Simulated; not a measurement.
# λ, α²F and ρ(T) of TmGa3 (Pm-3m), part 2 of 4

How good a conductor is TmGa3 (Pm-3m) when only phonons scatter, and how much computing does the answer need?

DFT PBEsol, scalar-relativistic, plane waves, PAW, the trivalent lanthanide norm-conserving with 4f in the core.

So far. Step 2 (Relaxing cell and atoms): The largest force is now zero by symmetry and the largest stress component 0.0030 GPa, small enough for phonons. The relaxed cell has a = 4.162 Å (conventional setting).

## 3. Phonons: q 2×2×2, k 4×4×4

Couplings are defined for a stable lattice alone, so phonons come first.

Contents of input.yaml:

```yaml
crystal:
  lattice:
    - [4.1619358433, 0.0, 0.0]
    - [0.0, 4.1619358433, 0.0]
    - [0.0, 0.0, 4.1619358433]
  atoms:
    - { symbol: Tm, position: [0.0, 0.0, 0.0] }
    - { symbol: Ga, position: [0.0, 0.5, 0.5] }
    - { symbol: Ga, position: [0.5, 0.0, 0.5] }
    - { symbol: Ga, position: [0.5, 0.5, 0.0] }
kpoints:
  mp_grid: { grid: [4, 4, 4] }
hamiltonian:
  xc: pbesol
  pseudopotentials:
    kind: paw
    paw: { Tm: "pseudopotentials/pbe/nc/lanthanide_3plus/Tm.nc.paw" }
scf:
  occupations: { method: methfessel_paxton, width: 0.2 }
output:
  eigenvalues: true
phonons:
  method: dfpt
  qmesh: [2, 2, 2]
  temperatures: { t_max: 1000, t_step: 50 }
  qpath:
    path:
      - [[0.0, 0.0, 0.0], [0.0, 0.5, 0.0], [0.5, 0.5, 0.0], [0.0, 0.0, 0.0], [0.5, 0.5, 0.5], [0.0, 0.5, 0.0]]
      - [[0.5, 0.5, 0.5], [0.5, 0.5, 0.0]]
    npoints: 10
```

Launch:

```
dft run input.yaml --threads 4 --pin off --max-ram 10240MiB --backend cpu --events-out ev --progress --plain --runs-dir out
```

Numbers of over 12 decimals in the logs are rounded to 6 here.

The log of the run:

```text
[...]
Crystal: 4 atoms, lattice volume = 72.092 Å³
Basis set: ecut = 680.284656 eV, 2945 PW (Γ), exchange–correlation on 72×72×72 points (8 copies of the dense FFT grid, shifted against one another)
Bands: 30, of which v1, the nominal top of the filled ones, is band 25 counted from 1 (24 counted from 0)
Symmetry: 48 space group operations
k-points: 10 of 64
[...]
SCF iter   1: F=—  HF=-12477.715399 eV  |F-HF|=—  |Δ(HF+E_count)|=         —  Δρ=4.30e-2  dr2=2.46e0  ethr=3.10e-3  ⟨swp⟩=5.5  Hψ=1142  notcnv=0
[...]
SCF iter  10: F=-12476.864138 eV  HF=-12476.864138 eV  |F-HF|=5.46e-12  |Δ(HF+E_count)|=  7.28e-12  S|Δr|=    0.00e0  Δρ=1.31e-7  dr2=8.39e-12  ethr=1.00e-12  ⟨swp⟩=7.6  Hψ=1960  notcnv=0
SCF 1 converged in 10 iterations: F = -12476.864138 eV  dr2 = 8.39e-12
[...]
SCF iter   2: F=-12476.864138 eV  HF=-12476.864138 eV  |F-HF|=1.09e-11  |Δ(HF+E_count)|=   9.50e-9  S|Δr|=    0.00e0  Δρ=1.25e-7  dr2=5.80e-12  ethr=1.00e-12  ⟨swp⟩=4.1  Hψ=1643  notcnv=0
SCF 2 converged in 2 iterations: F = -12476.864138 eV  dr2 = 5.80e-12
[...]
phonons: the bands overlap, so this run is a metal and interpolates without the dipole-dipole term. If the crystal is really an insulator or semiconductor, its LO-TO splitting is missing
NSCF: frozen V_eff on 10 k-points
[...]
DFPT response loops at q = (0, 0, 0) (fractional): preconditioner auto → Kerker (q_TF=auto, 2.567 Å⁻¹) (partly filled bands, converged f_vac=0.000); β = 1.00, the filter's whole step (`scf.mixing.beta` (0.50) is not read by the response loops under this deck's `scf.mixing.preconditioner`; to damp them name `kerker` or `kerker_dos`, under which they read `scf.mixing.beta`, and type it under 1.00, their step now; both keys bind the ground state too); Broyden in place of MSR1
[...]
SCF converged after 10 iterations
Stability not checked: this state was not tested for a lower state beside it, because cold or Methfessel-Paxton smearing, or corrected tetrahedra, fill the levels in a way that the test cannot read (fill_not_monotonic; see scf.lower_state_search)
Free energy (F): -12476.864138 eV
[...]
Internal energy: -12476.854636 eV  (E = F + TS)
E sigma→0 (E₀):  -12476.861763 eV
Entropy (-TS):   -0.009502 eV (-2.376 meV/atom)
Fermi energy:    12.228705 eV
[...]
--- Band table (eV; the first three rows and the last of 10) ---
  k-point 0: bands = [... 21 lower, 8.6158, 10.4726, 10.4726, 10.4726, 14.8062, 14.8062, 14.8062, 15.0632, ... 1 higher]
  k-point 1: bands = [... 21 lower, 9.1080, 10.4294, 10.4294, 11.9684, 13.1816, 13.9436, 13.9436, 14.9206, ... 1 higher]
  k-point 2: bands = [... 21 lower, 10.3232, 10.3232, 10.5462, 10.6920, 13.8242, 13.8242, 14.4434, 14.8002, ... 1 higher]
  k-point 9: bands = [... 21 lower, 6.2824, 7.8389, 9.6301, 9.6301, 9.6301, 14.2329, 16.4177, 16.4177, ... 1 higher]
--- Phonons (Γ-DFPT): 3 representative perturbations + reference (Σ response iterations 9) ---
  ASR residual: 1.288e-4 → 0.000e0 eV/Å²; symmetrization residual: 7.293e-6 eV/Å²
  ASR residual per site (eV/Å²): 1.29e-4 1.14e-5 1.14e-5 1.14e-5
  Γ frequencies (cm⁻¹): 0.00 0.00 0.00 94.33 94.33 94.33 145.24 145.24 145.24 191.76 191.76 191.76
--- Phonons (arbitrary-q DFPT): 4 irreducible q on the 2×2×2 mesh ---
  q = [0.0000, 0.0000, 0.0000] (star 1, of the zone-centre solve; hermiticity 1.56e-6, symmetrization 1.62e-11): -0.00 -0.00 -0.00 94.33 94.33 94.33 145.24 145.24 145.24 191.76 191.76 191.76
  q = [0.0000, 0.0000, -0.5000] (star 3, 7 solved perturbations in 171 linear systems a pass and spin channel, the states on 27 of 64 k-point pairs; hermiticity 2.13e-6, symmetrization 2.45e-9): 78.79 78.79 92.44 92.44 104.02 117.45 121.60 152.45 152.63 152.63 175.93 175.93
[...]
sum rule: each row above includes the acoustic sum rule's correction from the zone centre's row sums; it moved no ω² by more than (0.46 cm⁻¹)²
  mesh force constants: q→R imaginary residual 1.54e-17; ASR residual 1.288e-4 → 0.000e0 eV/Å²; symmetrization residual 5.329e-15 eV/Å²
  interpolated dispersion: 62 rows × 12 modes
  density of states and harmonic sums: on the 16×16×16 q-mesh, interpolated from the force constants of a 2×2×2 supercell (no non-analytic term)
  largest difference from the sums on the solved wave vectors: F 2.30e-1 eV, S 3.02e-4 and C_V 7.33e-5 eV/K
  zero-point energy: 0.088559 eV/cell   skipped modes (ω ≤ 0): 43, of them read as no rigid motion or as one in doubt: 40 (1.604e-1 modes/cell left out, lowest -53.14 cm⁻¹)   left out of the sums: 1.34e-2 of the cell's modes: C_V's classical limit lies that fraction below 3 k_B per atom; for a crystal, a wire or a layer, F and S can be off by more, and a phonons.interpolated_qmesh denser along its periods is the remedy for the sampling
```

It took 69 s on 4 threads of Arm Neoverse V1, shared host; peak memory 0.71 GiB.

This step gave:

```
share of imaginary modes in the plain interpolation between solved wavevectors : 0.0134
highest frequency, solved or plainly interpolated                              : 203.9 cm⁻¹
```

Solved on the 2×2×2 mesh alone; all other wavevectors are interpolated. The phonon branches at the labelled points (cm⁻¹):

```
    point  branch 1  branch 2  branch 3  branch 4  branch 9  branch 10  branch 11  branch 12
        Γ         0         0         0        94       145        192        192        192
  halfway        49        49        57        98       149        170        186        186
        X        79        79        92        92       153        153        176        176
  halfway        53        75        83        93       155        162        170        186
        M       -53        59        83        83       133        182        182        189
  halfway        38        67        70        97       151        176        177        180
        Γ         0         0         0        94       145        192        192        192
  halfway        53        53        72        86       144        160        188        188
        R       -40       -40        58        69       140        204        204        204
  halfway        52        66        73        74       144        174        182        196
        X        79        79        92        92       153        153        176        176
jump to R       -40       -40        58        69       140        204        204        204
  halfway       -31        30        74        74       138        193        193        198
        M       -53        59        83        83       133        182        182        189
```

Lowest modes at the softest wavevector of the mesh. Modes at q = (0.000, 0.500, 0.500), with each element's share of the kinetic energy (negative means imaginary):

```
mode  frequency (cm⁻¹)  Tm %  Ga %
   1             -53.1     0   100
   2              58.7     0   100
   3              82.7    74    26
   4              82.7    74    26
   5             108.7     0   100
   6             122.0   100     0
```

Displacements in mode 1 (-53.1 cm⁻¹), the largest set to 1, in the home cell:
```
Tm1 0.00 0.00 0.00
Ga2 0.00 0.00 0.00
Ga3 0.00 1.00 0.00
Ga4 0.00 0.00 1.00
```

Displacements in mode 2 (58.7 cm⁻¹), the largest set to 1, in the home cell:
```
Tm1  0.00  0.00  0.00
Ga2  0.00  0.00  0.00
Ga3  0.00  1.00  0.00
Ga4  0.00  0.00 -1.00
```

Among the solved wavevectors the lowest mode, translations apart, is -53.1 cm⁻¹, imaginary.

## 4. Phonons by linear response: q 2×2×2, k 6×6×6

An imaginary mode on so few k-points may come from the sampling, so the phonons are repeated with another k mesh.

Edit input.yaml of step 3 so:

```diff
@@ -11,3 +11,3 @@
 kpoints:
-  mp_grid: { grid: [4, 4, 4] }
+  mp_grid: { grid: [6, 6, 6] }
 hamiltonian:
```

The log of the run:

```text
[...]
Crystal: 4 atoms, lattice volume = 72.092 Å³
Basis set: ecut = 680.284656 eV, 2945 PW (Γ), exchange–correlation on 72×72×72 points (8 copies of the dense FFT grid, shifted against one another)
Bands: 30, of which v1, the nominal top of the filled ones, is band 25 counted from 1 (24 counted from 0)
Symmetry: 48 space group operations
k-points: 20 of 216
[...]
SCF iter   1: F=—  HF=-12477.758770 eV  |F-HF|=—  |Δ(HF+E_count)|=         —  Δρ=4.41e-2  dr2=2.69e0  ethr=3.10e-3  ⟨swp⟩=5.3  Hψ=2370  notcnv=0
[...]
SCF iter  10: F=-12476.839995 eV  HF=-12476.839995 eV  |F-HF|=3.64e-12  |Δ(HF+E_count)|=  9.28e-11  S|Δr|=    0.00e0  Δρ=8.47e-8  dr2=4.63e-12  ethr=1.00e-12  ⟨swp⟩=7.8  Hψ=4032  notcnv=0
the search or the solves at the SCF's close seem to have found levels that the self-consistency loop had missed (the run counts 2). By its estimate they hold under 1e-12 electrons; where the run keeps them, the occupations were computed again with them
SCF 1 converged in 10 iterations: F = -12476.839995 eV  dr2 = 4.63e-12
[...]
SCF iter   2: F=-12476.839995 eV  HF=-12476.839995 eV  |F-HF|=5.46e-12  |Δ(HF+E_count)|=   1.96e-7  S|Δr|=    0.00e0  Δρ=9.71e-8  dr2=4.09e-12  ethr=1.00e-12  ⟨swp⟩=6.7  Hψ=3096  notcnv=0
SCF 2 converged in 2 iterations: F = -12476.839995 eV  dr2 = 4.09e-12
[...]
SCF converged after 10 iterations
[...]
Free energy (F): -12476.839995 eV
[...]
Internal energy: -12476.843594 eV  (E = F + TS)
E sigma→0 (E₀):  -12476.840895 eV
Entropy (-TS):   0.003599 eV (0.900 meV/atom)
Fermi energy:    12.118205 eV
[...]
--- Band table (eV; the first three rows and the last of 20) ---
  k-point 0: bands = [... 21 lower, 8.6167, 10.4537, 10.4537, 10.4537, 14.8599, 14.8599, 14.8599, 15.0460, ... 1 higher]
  k-point 1: bands = [... 21 lower, 8.8348, 10.4446, 10.4446, 11.3103, 14.2357, 14.2357, 14.2664, 14.9171, ... 1 higher]
  k-point 2: bands = [... 21 lower, 9.4959, 10.3794, 10.3794, 12.2202, 12.7319, 13.8352, 13.8352, 15.0395, ... 1 higher]
  k-point 19: bands = [... 21 lower, 6.2668, 7.7842, 9.6360, 9.6360, 9.6360, 14.2690, 16.4930, 16.4930, ... 1 higher]
[...]
ASR residual: 1.210e-4 → 0.000e0 eV/Å²; symmetrization residual: 1.182e-5 eV/Å²
  ASR residual per site (eV/Å²): 1.21e-4 7.69e-6 7.69e-6 7.69e-6
[...]
--- Phonons (arbitrary-q DFPT): 4 irreducible q on the 2×2×2 mesh ---
[...]
interpolated dispersion: 62 rows × 12 modes
[...]
zero-point energy: 0.095469 eV/cell   skipped modes (ω ≤ 0): 3   left out of the sums: 6.10e-5 of the cell's modes: C_V's classical limit lies that fraction below 3 k_B per atom; for a crystal, a wire or a layer, F and S can be off by more, and a phonons.interpolated_qmesh denser along its periods is the remedy for the sampling
```

The job ended after 2.3 min (4 threads; peak memory 1 GiB).

Numbers from this step:

```yaml
zero_point_energy: 0.09547 eV/cell
share_of_imaginary_modes_in_the_plain_interpolation_between_solved_wavevectors: 0
highest_frequency_solved_or_plainly_interpolated: 193.6 cm⁻¹
debye_temperature_second_moment: 250 K
```

Solved on the 2×2×2 mesh alone; all other wavevectors are interpolated. Phonon branches along the path, in cm⁻¹:

```
    point  branch 1  branch 2  branch 3  branch 4  branch 9  branch 10  branch 11  branch 12
        Γ         0         0         0       100       138        190        190        190
  halfway        50        50        75       104       146        180        184        184
        X        82        82        95        95       155        158        174        174
  halfway        80        88       101       101       165        168        169        182
        M        73        97        97       107       147        182        182        182
  halfway        55        71        95       105       154        177        178        183
        Γ         0         0         0       100       138        190        190        190
  halfway        67        67        94        94       145        167        187        187
        R        44        44        83        83       137        194        194        194
  halfway        74        86        87        97       147        176        180        191
        X        82        82        95        95       155        158        174        174
jump to R        44        44        83        83       137        194        194        194
  halfway        60        79        90        90       139        188        188        189
        M        73        97        97       107       147        182        182        182
```

Lowest modes at the softest wavevector of the mesh. The modes at q = (0.500, 0.500, 0.500) (shares of kinetic energy by element, %):

```
mode  frequency (cm⁻¹)  Tm %  Ga %
   1              43.7     0   100
   2              43.7     0   100
   3              82.6    68    32
   4              82.6    68    32
   5              82.6    68    32
   6             131.5     0   100
```

Displacements in mode 1 (43.7 cm⁻¹), the largest set to 1, in the home cell:
```
Tm1  0.00  0.00  0.00
Ga2  0.54  0.00  0.00
Ga3  0.00 -1.00  0.00
Ga4  0.00  0.00  0.46
```

Displacements in mode 3 (82.6 cm⁻¹), the largest set to 1, in the home cell:
```
Tm1 0.00 1.00 0.14
Ga2 0.00 0.11 0.76
Ga3 0.11 0.00 0.00
Ga4 0.76 0.00 0.00
```

Among the solved wavevectors the lowest mode, translations apart, is 43.7 cm⁻¹, so these are real on this k mesh.

(Part 2 of 4 ends here.)

[Logs are printed without paths, hosts, clocks, repeated set-up lines and the standing remarks that a program may print on its own settings, such as how far it seeks lower states.]

[Hosts, paths, dates, database ids (printed as entryN), source tags and the programs' standing remarks are cut or masked in the printed files.]
